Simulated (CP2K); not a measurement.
# Core excitations of 1,4-cyclohexadiene, part 2 of 2

Wanted: line positions and strengths at the C K edge of 1,4-cyclohexadiene.

CP2K 2026.2; core excitations of 1,4-cyclohexadiene by linear-response TDDFT with core-valence separation.

So far. Step 2 (Geometry): The optimisation converged. Bond lengths (Å): C1–C2 1.503, C1–C6 1.504, C2–C3 1.339, C3–C4 1.504, C4–C5 1.503, C5–C6 1.339, C–H 1.093 to 1.107. Step 4 (GW2X correction, C K edge): Against PBEh(45%) in aug-cc-pVDZ, the leading lines move by +6.03 eV (C1, to 290.00) and +5.91 eV (C2, to 287.25).

## (5) Another basis, C K edge

Level of this step: core excitations by linear-response TDDFT with core-valence separation, all-electron GAPW, PBEh(45%) (CP2K).

Changed: basis from aug-cc-pVDZ to pc-1.

Input file run.inp:

```
&GLOBAL
  PROJECT mol
  RUN_TYPE ENERGY
  PRINT_LEVEL LOW
  PREFERRED_DIAG_LIBRARY SCALAPACK
&END GLOBAL
&FORCE_EVAL
  &DFT
    BASIS_SET_FILE_NAME EMSL_BASIS_SETS
    POTENTIAL_FILE_NAME POTENTIAL
    AUTO_BASIS RI_XAS MEDIUM
    CHARGE 0
    &MGRID
      CUTOFF 300
      REL_CUTOFF 50
      NGRIDS 5
    &END MGRID
    &QS
      METHOD GAPW
    &END QS
    &POISSON
      PERIODIC NONE
      PSOLVER WAVELET
    &END POISSON
    &SCF
      SCF_GUESS ATOMIC
      EPS_SCF 1.0E-07
      MAX_SCF 60
    &END SCF
    &XC
      &XC_FUNCTIONAL
        &HYB_GGA_XC_PBEH
          _BETA 0.45
        &END HYB_GGA_XC_PBEH
      &END XC_FUNCTIONAL
      &HF
        FRACTION 0.45
        &MEMORY
          MAX_MEMORY 6000
        &END MEMORY
      &END HF
    &END XC
    &XAS_TDP
      &DONOR_STATES
        DEFINE_EXCITED BY_INDEX
        ATOM_LIST 1 2
        STATE_TYPES 1s 1s
        N_SEARCH 6
        LOCALIZE
      &END DONOR_STATES
      TAMM_DANCOFF T
      N_EXCITED 30
      GRID C 150 200
      &KERNEL
        RI_REGION 3
        &XC_FUNCTIONAL
          &HYB_GGA_XC_PBEH
            _BETA 0.45
          &END HYB_GGA_XC_PBEH
        &END XC_FUNCTIONAL
        &EXACT_EXCHANGE
          FRACTION 0.45
        &END EXACT_EXCHANGE
      &END KERNEL
    &END XAS_TDP
    &LOCALIZE
    &END LOCALIZE
  &END DFT
  &SUBSYS
    &CELL
      ABC 13 13 13
      PERIODIC NONE
    &END CELL
    &TOPOLOGY
      &CENTER_COORDINATES
      &END CENTER_COORDINATES
    &END TOPOLOGY
    &COORD
      C     1.495854    0.111522    0.012644
      C     0.745605   -1.056635    0.589237
      C    -0.589795   -1.156722    0.576789
      C    -1.495854   -0.111522   -0.012644
      C    -0.745605    1.056635   -0.589237
      C     0.589795    1.156722   -0.576789
      H     2.212346   -0.241531   -0.753520
      H     2.140008    0.565907    0.789404
      H     1.339855   -1.857301    1.035944
      H    -1.066407   -2.036323    1.015986
      H    -2.140008   -0.565907   -0.789404
      H    -2.212346    0.241531    0.753520
      H    -1.339855    1.857301   -1.035944
      H     1.066407    2.036323   -1.015986
    &END COORD
    &KIND C
      BASIS_SET pc-1
      POTENTIAL ALL
    &END KIND
    &KIND H
      BASIS_SET pc-1
      POTENTIAL ALL
    &END KIND
  &END SUBSYS
&END FORCE_EVAL
```

Run with:

```
$ OMP_NUM_THREADS=2 cp2k.psmp -i run.inp -o run.out
```

Numbers of over 12 decimals in the logs are rounded to 6 here.

Output:

```text
 [... SCF ...]
 Total energy:                                              -233.114813
 [...]
  # Start of calculations for donor state of type 1s for atom   1 of kind C
    The following localized MO(s) have been associated with the donor state(s)
    based on the overlap with the components of a minimal STO basis:
                                             Spin   MO index     overlap(sum)
                                                1          1          0.99757
[...]
Mulliken population analysis retricted to the associated MO(s) yields:
                                                  Spin  MO index     charge
                                                     1         5      0.998
    Calculations done:
    First singlet XAS excitation energy (eV):                280.994292
  !===========================================================================!
  !     End of TDDFPT driven X-rays absorption spectroscopy calculations      !
  !===========================================================================!
 ENERGY| Total FORCE_EVAL ( QS ) energy [hartree]           -233.114813
```

The job ended after 25 s (2 threads of Arm Neoverse V2, shared host; peak memory 1.3 GiB).

Against PBEh(45%) in aug-cc-pVDZ, the leading line moves by -0.35 eV, to 280.99 eV; the strength of C2's goes from 0.0528 to 0.0557. For C1 the rule picks another line of the list in the two runs, so no shift is given. The next line of C2 over the strength cut lies 3.45 eV higher, against 2.60.

```tsv
atom	energy (eV)	states	strength, one atom
C1 (bonded to 2 C and 2 H), 2 alike	284.13	1	0.0057
	284.40	1	0.0174
	285.41	1	0.0390
	286.40	1	0.0056
C2 (bonded to 2 C and H), 4 alike	280.99	1	0.0557
	284.44	1	0.0188
	286.10	1	0.0064
	286.89	1	0.0091
```

## (6) Full TDDFT, C K edge

Changed: the Tamm–Dancoff approximation dropped. The orbitals of the earlier run with this functional and basis are copied in, so most of the SCF is skipped.

Input file run.inp:

```
&GLOBAL
  PROJECT mol
  RUN_TYPE ENERGY
  PRINT_LEVEL LOW
  PREFERRED_DIAG_LIBRARY SCALAPACK
&END GLOBAL
&FORCE_EVAL
  &DFT
    BASIS_SET_FILE_NAME EMSL_BASIS_SETS
    POTENTIAL_FILE_NAME POTENTIAL
    AUTO_BASIS RI_XAS MEDIUM
    CHARGE 0
    &MGRID
      CUTOFF 300
      REL_CUTOFF 50
      NGRIDS 5
    &END MGRID
    &QS
      METHOD GAPW
    &END QS
    &POISSON
      PERIODIC NONE
      PSOLVER WAVELET
    &END POISSON
    &SCF
      SCF_GUESS RESTART
      EPS_SCF 1.0E-07
      MAX_SCF 60
    &END SCF
    &XC
      &XC_FUNCTIONAL
        &HYB_GGA_XC_PBEH
          _BETA 0.45
        &END HYB_GGA_XC_PBEH
      &END XC_FUNCTIONAL
      &HF
        FRACTION 0.45
        &MEMORY
          MAX_MEMORY 6000
        &END MEMORY
      &END HF
    &END XC
    &XAS_TDP
      &DONOR_STATES
        DEFINE_EXCITED BY_INDEX
        ATOM_LIST 1 2
        STATE_TYPES 1s 1s
        N_SEARCH 6
        LOCALIZE
      &END DONOR_STATES
      TAMM_DANCOFF F
      N_EXCITED 30
      GRID C 150 200
      &KERNEL
        RI_REGION 3
        &XC_FUNCTIONAL
          &HYB_GGA_XC_PBEH
            _BETA 0.45
          &END HYB_GGA_XC_PBEH
        &END XC_FUNCTIONAL
        &EXACT_EXCHANGE
          FRACTION 0.45
        &END EXACT_EXCHANGE
      &END KERNEL
    &END XAS_TDP
    &LOCALIZE
    &END LOCALIZE
  &END DFT
  &SUBSYS
    &CELL
      ABC 13 13 13
      PERIODIC NONE
    &END CELL
    &TOPOLOGY
      &CENTER_COORDINATES
      &END CENTER_COORDINATES
    &END TOPOLOGY
    &COORD
      C     1.495854    0.111522    0.012644
      C     0.745605   -1.056635    0.589237
      C    -0.589795   -1.156722    0.576789
      C    -1.495854   -0.111522   -0.012644
      C    -0.745605    1.056635   -0.589237
      C     0.589795    1.156722   -0.576789
      H     2.212346   -0.241531   -0.753520
      H     2.140008    0.565907    0.789404
      H     1.339855   -1.857301    1.035944
      H    -1.066407   -2.036323    1.015986
      H    -2.140008   -0.565907   -0.789404
      H    -2.212346    0.241531    0.753520
      H    -1.339855    1.857301   -1.035944
      H     1.066407    2.036323   -1.015986
    &END COORD
    &KIND C
      BASIS_SET aug-cc-pVDZ
      POTENTIAL ALL
    &END KIND
    &KIND H
      BASIS_SET aug-cc-pVDZ
      POTENTIAL ALL
    &END KIND
  &END SUBSYS
&END FORCE_EVAL
```

Output:

```text
 [... SCF ...]
 Total energy:                                              -233.191723
 [...]
  # Start of calculations for donor state of type 1s for atom   1 of kind C
    The following localized MO(s) have been associated with the donor state(s)
    based on the overlap with the components of a minimal STO basis:
                                             Spin   MO index     overlap(sum)
                                                1          1          0.98641
[...]
Mulliken population analysis retricted to the associated MO(s) yields:
                                                  Spin  MO index     charge
                                                     1         6      0.979
    Calculations done:
    First singlet XAS excitation energy (eV):                281.336560
  !===========================================================================!
  !     End of TDDFPT driven X-rays absorption spectroscopy calculations      !
  !===========================================================================!
 ENERGY| Total FORCE_EVAL ( QS ) energy [hartree]           -233.191723
```

The job ended after 25 s (2 threads; peak memory 2.2 GiB; 46 s of CPU time).

Against PBEh(45%) in aug-cc-pVDZ, the leading lines stay where they were.

## (7) The C K edge level by level

```tsv
level	exact exchange (%)	C1 (eV)	C2 (eV)
PBEh(45%)	45	283.97	281.34
PBEh(45%) + GW2X	45	290.00	287.25
```

Leading lines.

## (8) Results

```yaml
c_1s_ionisation_energy_pbeh_45_gw2x: C1 291.99 and C2 291.72 eV
c_k_edge_leading_lines_pbeh_45_gw2x: C1 290.00 eV and C2 287.25 eV
```

**Reading.** At PBEh(45%) + GW2X the leading lines run from C2 (bonded to 2 C and H) to C1 (bonded to 2 C and 2 H) over 2.75 eV. Not shown: PBE at the C K edge, which gave a spurious low root or one that runs against the share of exact exchange. Lines are vertical, at one geometry, with no vibrational structure. GW2X ionisation energies and lines can be off by 1 to 2 eV either way, and a good line position may hide errors that cancel. These values hold no scalar relativity, about 0.1 eV for C 1s. Rydberg lines, and the discretised continuum above threshold, depend on the basis and the box.

[Banner, clock and machine lines of the logs are left out without a mark of their own.]

[Logs are printed without paths, hosts, clocks, repeated set-up lines and the standing remarks that a program may print on its own settings, such as how far it seeks lower states.]

[Hosts, paths, dates, database ids (printed as entryN), source tags and the programs' standing remarks are cut or masked in the printed files.]
